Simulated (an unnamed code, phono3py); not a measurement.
# Scattering channels in Ho (P6_3/mmc), one at a time

Aim: with force constants in hand, see how mesh, solver, isotopes and boundaries change the conductivity of Ho.

Calculated with the unnamed code and phono3py 4.10.0; DFT PBE, scalar-relativistic, plane waves, norm-conserving pseudopotentials, 4f in core, in the first sound run; inputs show where later runs differ.

### 1. Set-up

Symmetry: P6_3/mmc, No. 194, hexagonal system. The conventional cell has a = 3.588 Å, b = 3.588 Å, c = 5.567 Å, α = 90.00°, β = 90.00°, γ = 120.00°. Nearest to Ho lie 12 Ho at 3.47 to 3.59 Å.

### 2. The earlier run that gave the force constants

input.yaml reads:

```yaml
crystal:
  lattice:
    - [3.5881644755, 0.0, 0.0]
    - [-1.7940822377, 3.1074415887, 0.0]
    - [0.0, 0.0, 5.5674638817]
  atoms:
    - { symbol: Ho, position: [0.3333333333, 0.6666666667, 0.25] }
    - { symbol: Ho, position: [0.6666666667, 0.3333333333, 0.75] }
kpoints:
  mp_grid: { grid: [12, 12, 8] }
hamiltonian:
  xc: pbe
  pseudopotentials:
    kind: nc
    paw: { Ho: "pseudopotentials/pbe/nc/lanthanide_3plus/Ho.nc.paw" }
scf:
  occupations: { method: methfessel_paxton, width: 0.2 }
  lower_state_search: "off"
output:
  eigenvalues: true
phonons:
  method: fd
  supercell: [3, 3, 2]
  temperatures: { t_max: 1000, t_step: 50 }
  qpath:
    path:
      - [[0.0, 0.0, 0.0], [0.5, 0.0, 0.0], [0.33333333, 0.33333333, 0.0], [0.0, 0.0, 0.0], [0.0, 0.0, 0.5], [0.5, 0.0, 0.5], [0.33333333, 0.33333333, 0.5], [0.0, 0.0, 0.5]]
      - [[0.5, 0.0, 0.5], [0.5, 0.0, 0.0]]
      - [[0.33333333, 0.33333333, 0.0], [0.33333333, 0.33333333, 0.5]]
    npoints: 10
  third_order: { supercell: [3, 3, 2], pair_cutoff: 3.738 }
  lattice_thermal_conductivity:
    qmesh: [19, 19, 11]
    temperatures: [50.0, 100.0, 150.0, 200.0, 300.0, 400.0, 500.0, 600.0, 800.0, 1000.0]
    isotope_mass_variance: [{ species: Ho, variance: 0.0 }]
  dielectric: false
```

Run with:

```bash
dft run input.yaml --threads 18 --pin off --max-ram 92160MiB --backend cuda --events-out ev --progress --plain --runs-dir out --max-vram 78GiB
```

Elapsed: 8 min, on 1 × NVIDIA GB200 with 18 threads of Arm Neoverse V2, shared host; peak memory 8.6 GiB.

The files freeze the 4f shell of Ho into the core, so its moment is left out.

This step gave:

| Property | Result |
| --- | --- |
| highest frequency | 114.4 cm⁻¹ |
| κ at 300 K (relaxation time) | 7.865 W/m/K |
| κ at 300 K (full solution) | 9.207 W/m/K |
| dipole term | none |
| third-order blocks | 170 |

### 3. Relaxation-time solution

The base run: each mode relaxes on its own with natural isotopes, and rates are split into normal and umklapp parts.

This step: DFT PBE, scalar-relativistic, plane waves, norm-conserving pseudopotentials, 4f in core; phono3py on the unnamed code's force constants (phono3py 4.10.0).

phono3py.yaml reads:

```yaml
phono3py:
  version: "4.10.0"
  frequency_unit_conversion_factor: 15.633302
  symmetry_tolerance: 1.00000e-05

physical_unit:
  atomic_mass: "AMU"
  length: "angstrom"

space_group:
  type: "P6_3/mmc"
  number: 194
  Hall_symbol: "-P 6c 2c"

primitive_matrix:
- [  1.000000000000000,  0.000000000000000,  0.000000000000000 ]
- [  0.000000000000000,  1.000000000000000,  0.000000000000000 ]
- [  0.000000000000000,  0.000000000000000,  1.000000000000000 ]

supercell_matrix:
- [   3,   0,   0 ]
- [   0,   3,   0 ]
- [   0,   0,   2 ]

# [primitive_cell block left out]
unit_cell:
  lattice:
  - [     3.588164475476983,    -0.000000000028868,     0.000000000000000 ] # a
  - [    -1.794082237713492,     3.107441588734367,     0.000000000000000 ] # b
  - [     0.000000000000000,     0.000000000000000,     5.567463881700000 ] # c
  points:
  - symbol: Ho # 1
    coordinates: [  0.333333333333333,  0.666666666666667,  0.250000000000000 ]
    mass: 164.930329
    reduced_to: 1
  - symbol: Ho # 2
    coordinates: [  0.666666666666667,  0.333333333333333,  0.750000000000000 ]
    mass: 164.930329
    reduced_to: 2

# [supercell block left out]
phonon_supercell_matrix:
- [   3,   0,   0 ]
- [   0,   3,   0 ]
- [   0,   0,   2 ]

# [phonon_primitive_cell block left out]
# [phonon_supercell block left out]
```

Run with:

```bash
phono3py phono3py.yaml --mesh 19 19 11 --br --isotope --nu --ts 50 100 150 200 300 400 500 600 800 1000
```

Output:

```text
Rust backend (phonors) using rayon (8 threads).
Running in phono3py.load mode.
Spglib version 2.8.0
----------------------------- General settings -----------------------------
Run mode: conductivity-RTA
HDF5 data compression filter: gzip
Crystal structure was read from "phono3py.yaml".
Supercell (dim): [3 3 2]
Phonon supercell (dim-fc2): [3 3 2]
Primitive matrix:
  [1. 0. 0.]
  [0. 1. 0.]
  [0. 0. 1.]
Spacegroup: P6_3/mmc (194)
Use -v option to watch primitive cell, unit cell, and supercell structures.
fc3 was read from "fc3.hdf5".
fc2 was read from "fc2.hdf5".
----------------------------- Force constants ------------------------------
Max drift of fc3: 0.00000300 (xxy) 0.00000300 (xxy) 0.00000300 (xyx)
Max drift of fc2: 0.00000900 (zz) 0.00000900 (zz)
--------------------------- Calculation settings ---------------------------
Non-analytical term correction (NAC): True
BZ integration: Tetrahedron-method
Temperature:  50.0  100.0  150.0  200.0  300.0 ... 1000.0
Cutoff frequency: 0.01
Mesh sampling: [ 19 19 11 ]
Generating grid system ... [ 19 19 11 ]
fc3-r2q-transformation over three atoms: True
--------------------------- Phonon calculations ----------------------------
Running harmonic phonon calculations...
-------------------- Lattice thermal conductivity (RTA) --------------------
Running heat capacity calculations...
Running velocity calculations...
Running isotope scattering calculations with tetrahedron method...
======================= Grid point 0 (1/240) =======================
q-point: ( 0.00  0.00  0.00)
Boundary mean free path (millimeter): 1000.000
Mass variance parameters: 0.00e+00 0.00e+00
Number of triplets: 240
Frequency     group velocity (x, y, z)     |gv|
  -0.001   (   0.000    0.000    0.000)    0.000
   0.001   (   0.000    0.000    0.000)    0.000
   0.004   (   0.000    0.000    0.000)    0.000
   2.075   (   0.000    0.000    0.000)    0.000
   2.075   (   0.000    0.000    0.000)    0.000
   3.407   (   0.000    0.000    0.000)    0.000
======================= Grid point 1 (2/240) =======================
q-point: ( 0.05  0.00  0.00)
Boundary mean free path (millimeter): 1000.000
Mass variance parameters: 0.00e+00 0.00e+00
Number of triplets: 600
Frequency     group velocity (x, y, z)     |gv|
   0.321   (  16.196    9.351    0.000)   18.702
   0.338   (  16.955    9.789    0.000)   19.578
   0.486   (  24.592   14.198    0.000)   28.396
   2.100   (   2.491    1.438    0.000)    2.877
   2.108   (   3.344    1.931    0.000)    3.861
   3.412   (   0.428    0.247    0.000)    0.494
[237 grid points left out]
======================= Grid point 2018 (240/240) =======================
q-point: ( 0.32  0.32  0.45)
Boundary mean free path (millimeter): 1000.000
Mass variance parameters: 0.00e+00 0.00e+00
Number of triplets: 1050
Frequency     group velocity (x, y, z)     |gv|
   1.400   (   0.159    0.275   -1.857)    1.884
   1.435   (  -1.600   -2.770   -6.048)    6.842
   2.770   (   2.076    3.597    1.754)    4.508
   2.809   (   2.295    3.976   -2.896)    5.428
   2.946   (  -1.135   -1.966    1.427)    2.681
   2.960   (  -1.717   -2.974   -0.137)    3.437
=================== End of collection of collisions ===================
----------- Thermal conductivity (W/m-k) with tetrahedron method -----------
#  T(K)        xx         yy         zz         yz         xz         xy
   50.0      35.346     35.346     49.585      0.000     -0.000      0.000
  100.0      19.651     19.651     27.957      0.000     -0.000      0.000
  150.0      13.426     13.426     19.144      0.000     -0.000      0.000
  200.0      10.161     10.161     14.499      0.000     -0.000      0.000
  300.0       6.818      6.818      9.735      0.000     -0.000      0.000
  400.0       5.125      5.125      7.319      0.000     -0.000      0.000
  500.0       4.105      4.105      5.862      0.000     -0.000      0.000
  600.0       3.423      3.423      4.888      0.000     -0.000      0.000
  800.0       2.568      2.568      3.669      0.000     -0.000      0.000
 1000.0       2.055      2.055      2.936      0.000     -0.000      0.000

Thermal conductivity related properties were written into
"kappa-m191911.hdf5".
Summary of calculation was written in "phono3py.yaml".
```

Elapsed: 19 s, on 8 threads of Intel Xeon at 2.70GHz, shared host; peak memory 0.07 GiB; 1.9 min of CPU time.

Numbers from this step:

```
κ at 300 K                                       : 7.79 W/m/K
κ xx, yy, zz at 300 K                            : 6.818, 6.818, 9.735 W/m/K
normal share of three-phonon scattering at 300 K : 0.615
```

W/m/K. Kappa, by row:

```
T (K)     xx     yy     zz  yz  xz  xy
   50  35.35  35.35  49.59   0   0   0
  100  19.65  19.65  27.96   0   0   0
  150  13.43  13.43  19.14   0   0   0
  200  10.16  10.16   14.5   0   0   0
  300  6.818  6.818  9.735   0   0   0
  400  5.125  5.125  7.319   0   0   0
  500  4.105  4.105  5.862   0   0   0
  600  3.423  3.423  4.888   0   0   0
  800  2.568  2.568  3.669   0   0   0
 1000  2.055  2.055  2.936   0   0   0
```

Table of lattice thermal conductivity by temperature:

```
temperature (K)  xx (W/m/K)  zz (W/m/K)
             50        35.4        49.6
            100        19.6        28.0
            150        13.4        19.1
            200        10.2        14.5
            300        6.82        9.73
            400        5.12        7.32
            500        4.11        5.86
            600        3.42        4.89
            800        2.57        3.67
           1000        2.06        2.94
```

The mean scattering rate at 300 K by frequency:

```
frequency (THz)  normal (1/ps)  umklapp (1/ps)
           0.07              -               -
           0.21        0.00614          9.3e-4
           0.36        0.00969          3.3e-4
           0.50         0.0206         0.00286
           0.64         0.0412         0.00836
           0.79         0.0672          0.0155
           0.93         0.0811          0.0224
           1.07         0.0869          0.0328
           1.22         0.0975          0.0586
           1.36         0.0935           0.104
           1.50         0.0681           0.146
           1.64         0.0554          0.0978
           1.79         0.0508          0.0495
           1.93         0.0416          0.0164
           2.07          0.034         0.00855
           2.22         0.0315          0.0061
           2.36         0.0328         0.00501
           2.50         0.0375         0.00849
           2.65         0.0439           0.019
           2.79         0.0598          0.0456
           2.93          0.099            0.13
           3.07          0.123           0.253
           3.22           0.18           0.242
           3.36          0.438          0.0887
```

The base value at 300 K is 7.79 W/(m K).

The lattice thermal conductivity is 6.82 W/m/K at 300 K (xx), going as T^-1.0 above 200 K; 9.73 W/m/K at 300 K (zz), going as T^-1.0 above 200 K.

### 4. Two programs, one set of constants

This step: DFT PBE, scalar-relativistic, plane waves, norm-conserving pseudopotentials, 4f in core (unnamed code).

The unnamed code's figure includes its coherence part. Comparison, by row:

```
T (K)  unnamed RTA (W/m/K)  phono3py RTA (W/m/K)  difference (%)
   50               40.26                  40.1           -0.41
  100               22.54                 22.42           -0.53
  150               15.43                 15.33           -0.65
  200               11.69                 11.61           -0.74
  300               7.865                  7.79           -0.95
  400               5.925                 5.856           -1.16
  500               4.755                 4.691           -1.36
  600               3.973                 3.911           -1.56
  800               2.995                 2.935           -2.01
 1000               2.409                 2.349           -2.49
```

### 5. Without isotopes, third order supercell 3×3×2, supercell 3×3×2

Leaving out the isotope term shows how much the natural mass disorder scatters.

This step: DFT PBE, scalar-relativistic, plane waves, norm-conserving pseudopotentials, 4f in core; phono3py on the unnamed code's force constants (phono3py 4.10.0).

phono3py.yaml is that of step 3.

Run with:

```bash
phono3py phono3py.yaml --mesh 19 19 11 --br --ts 50 100 150 200 300 400 500 600 800 1000
```

Output:

```text
Rust backend (phonors) using rayon (8 threads).
Running in phono3py.load mode.
Spglib version 2.8.0
----------------------------- General settings -----------------------------
Run mode: conductivity-RTA
HDF5 data compression filter: gzip
Crystal structure was read from "phono3py.yaml".
Supercell (dim): [3 3 2]
Phonon supercell (dim-fc2): [3 3 2]
Primitive matrix:
  [1. 0. 0.]
  [0. 1. 0.]
  [0. 0. 1.]
Spacegroup: P6_3/mmc (194)
Use -v option to watch primitive cell, unit cell, and supercell structures.
fc3 was read from "fc3.hdf5".
fc2 was read from "fc2.hdf5".
----------------------------- Force constants ------------------------------
Max drift of fc3: 0.00000300 (xxy) 0.00000300 (xxy) 0.00000300 (xyx)
Max drift of fc2: 0.00000900 (zz) 0.00000900 (zz)
--------------------------- Calculation settings ---------------------------
Non-analytical term correction (NAC): True
BZ integration: Tetrahedron-method
Temperature:  50.0  100.0  150.0  200.0  300.0 ... 1000.0
Cutoff frequency: 0.01
Mesh sampling: [ 19 19 11 ]
Generating grid system ... [ 19 19 11 ]
fc3-r2q-transformation over three atoms: True
--------------------------- Phonon calculations ----------------------------
Running harmonic phonon calculations...
-------------------- Lattice thermal conductivity (RTA) --------------------
Running heat capacity calculations...
Running velocity calculations...
======================= Grid point 0 (1/240) =======================
q-point: ( 0.00  0.00  0.00)
Boundary mean free path (millimeter): 1000.000
Number of triplets: 240
Frequency     group velocity (x, y, z)     |gv|
  -0.001   (   0.000    0.000    0.000)    0.000
   0.001   (   0.000    0.000    0.000)    0.000
   0.004   (   0.000    0.000    0.000)    0.000
   2.075   (   0.000    0.000    0.000)    0.000
   2.075   (   0.000    0.000    0.000)    0.000
   3.407   (   0.000    0.000    0.000)    0.000
======================= Grid point 1 (2/240) =======================
q-point: ( 0.05  0.00  0.00)
Boundary mean free path (millimeter): 1000.000
Number of triplets: 600
Frequency     group velocity (x, y, z)     |gv|
   0.321   (  16.196    9.351    0.000)   18.702
   0.338   (  16.955    9.789    0.000)   19.578
   0.486   (  24.592   14.198    0.000)   28.396
   2.100   (   2.491    1.438    0.000)    2.877
   2.108   (   3.344    1.931    0.000)    3.861
   3.412   (   0.428    0.247    0.000)    0.494
[237 grid points left out]
======================= Grid point 2018 (240/240) =======================
q-point: ( 0.32  0.32  0.45)
Boundary mean free path (millimeter): 1000.000
Number of triplets: 1050
Frequency     group velocity (x, y, z)     |gv|
   1.400   (   0.159    0.275   -1.857)    1.884
   1.435   (  -1.600   -2.770   -6.048)    6.842
   2.770   (   2.076    3.597    1.754)    4.508
   2.809   (   2.295    3.976   -2.896)    5.428
   2.946   (  -1.135   -1.966    1.427)    2.681
   2.960   (  -1.717   -2.974   -0.137)    3.437
=================== End of collection of collisions ===================
----------- Thermal conductivity (W/m-k) with tetrahedron method -----------
#  T(K)        xx         yy         zz         yz         xz         xy
   50.0      35.346     35.346     49.585      0.000     -0.000      0.000
  100.0      19.651     19.651     27.957      0.000     -0.000      0.000
  150.0      13.426     13.426     19.144      0.000     -0.000      0.000
  200.0      10.161     10.161     14.499      0.000     -0.000      0.000
  300.0       6.818      6.818      9.735      0.000     -0.000      0.000
  400.0       5.125      5.125      7.319      0.000     -0.000      0.000
  500.0       4.105      4.105      5.862      0.000     -0.000      0.000
  600.0       3.423      3.423      4.888      0.000     -0.000      0.000
  800.0       2.568      2.568      3.669      0.000     -0.000      0.000
 1000.0       2.055      2.055      2.936      0.000     -0.000      0.000

Thermal conductivity related properties were written into
"kappa-m191911.hdf5".
Summary of calculation was written in "phono3py.yaml".
```

Run time: 14 s. Hardware: 8 threads; peak memory 0.07 GiB.

W/m/K. Kappa, by row:

(Unchanged from step 3.)

Nothing changes, since the natural mass variance of these elements is zero or negligible.

### 6. Another q-mesh, third order supercell 3×3×2, supercell 3×3×2

The q-mesh of the transport sums changes, with the same scattering terms.

phono3py.yaml is that of step 5.

Run with:

```bash
phono3py phono3py.yaml --mesh 5 5 3 --br --isotope --ts 100 300 600
```

Output:

```text
Rust backend (phonors) using rayon (8 threads).
Running in phono3py.load mode.
Spglib version 2.8.0
----------------------------- General settings -----------------------------
Run mode: conductivity-RTA
HDF5 data compression filter: gzip
Crystal structure was read from "phono3py.yaml".
Supercell (dim): [3 3 2]
Phonon supercell (dim-fc2): [3 3 2]
Primitive matrix:
  [1. 0. 0.]
  [0. 1. 0.]
  [0. 0. 1.]
Spacegroup: P6_3/mmc (194)
Use -v option to watch primitive cell, unit cell, and supercell structures.
fc3 was read from "fc3.hdf5".
fc2 was read from "fc2.hdf5".
----------------------------- Force constants ------------------------------
Max drift of fc3: 0.00000300 (xxy) 0.00000300 (xxy) 0.00000300 (xyx)
Max drift of fc2: 0.00000900 (zz) 0.00000900 (zz)
--------------------------- Calculation settings ---------------------------
Non-analytical term correction (NAC): True
BZ integration: Tetrahedron-method
Temperature:  100.0  300.0  600.0
Cutoff frequency: 0.01
Mesh sampling: [ 5 5 3 ]
Generating grid system ... [ 5 5 3 ]
fc3-r2q-transformation over three atoms: True
--------------------------- Phonon calculations ----------------------------
Running harmonic phonon calculations...
-------------------- Lattice thermal conductivity (RTA) --------------------
Running heat capacity calculations...
Running velocity calculations...
Running isotope scattering calculations with tetrahedron method...
======================= Grid point 0 (1/10) =======================
q-point: ( 0.00  0.00  0.00)
Boundary mean free path (millimeter): 1000.000
Mass variance parameters: 0.00e+00 0.00e+00
Number of triplets: 10
Frequency     group velocity (x, y, z)     |gv|
  -0.001   (   0.000    0.000    0.000)    0.000
   0.001   (   0.000    0.000    0.000)    0.000
   0.004   (   0.000    0.000    0.000)    0.000
   2.075   (   0.000    0.000    0.000)    0.000
   2.075   (   0.000    0.000    0.000)    0.000
   3.407   (   0.000    0.000    0.000)    0.000
======================= Grid point 1 (2/10) =======================
q-point: ( 0.20  0.00  0.00)
Boundary mean free path (millimeter): 1000.000
Mass variance parameters: 0.00e+00 0.00e+00
Number of triplets: 18
Frequency     group velocity (x, y, z)     |gv|
   1.119   (  12.415    7.168    0.000)   14.336
   1.144   (  11.742    6.779    0.000)   13.558
   1.719   (  19.564   11.295    0.000)   22.590
   2.372   (   6.492    3.748    0.000)    7.497
   2.451   (   7.669    4.427    0.000)    8.855
   3.426   (  -0.564   -0.326    0.000)    0.651
[7 grid points left out]
======================= Grid point 38 (10/10) =======================
q-point: ( 0.40  0.20  0.33)
Boundary mean free path (millimeter): 1000.000
Mass variance parameters: 0.00e+00 0.00e+00
Number of triplets: 24
Frequency     group velocity (x, y, z)     |gv|
   1.475   (  -0.029    0.050   -5.556)    5.556
   1.872   (   4.411   -7.640  -14.927)   17.339
   2.459   (  -5.774   10.001    3.597)   12.096
   2.767   (  -2.461    4.262   -6.113)    7.848
   2.991   (   1.740   -3.013    3.005)    4.597
   3.096   (   2.160   -3.741    0.120)    4.322
=================== End of collection of collisions ===================
----------- Thermal conductivity (W/m-k) with tetrahedron method -----------
#  T(K)        xx         yy         zz         yz         xz         xy
  100.0      29.172     29.172     50.138     -0.000     -0.000      0.000
  300.0      10.173     10.173     17.880     -0.000     -0.000      0.000
  600.0       5.109      5.109      8.998     -0.000     -0.000      0.000

Thermal conductivity related properties were written into
"kappa-m553.hdf5".
Summary of calculation was written in "phono3py.yaml".
```

Wall time 0.86 s (8 threads); peak memory 0.07 GiB; 0.95 s of CPU time.

Numbers from this step:

```
κ at 300 K            : 12.74 W/m/K
κ xx, yy, zz at 300 K : 10.17, 10.17, 17.88 W/m/K
```

W/m/K. Kappa, by row:

```
T (K)     xx     yy     zz  yz  xz  xy
  100  29.17  29.17  50.14   0   0   0
  300  10.17  10.17  17.88   0   0   0
  600  5.109  5.109  8.998   0   0   0
```

This mesh is too coarse for the transport sums: κ at 300 K comes out at 12.7 against 7.79 W/(m K) in the base run.

[end of part 1 of 4]

[Logs are printed without paths, hosts, clocks, repeated set-up lines and the standing remarks that a program may print on its own settings, such as how far it seeks lower states.]

[Hosts, paths, dates, database ids (printed as entryN), source tags and the programs' standing remarks are cut or masked in the printed files.]

[A step with changed settings may run another functional than the one named; its input shows which.]
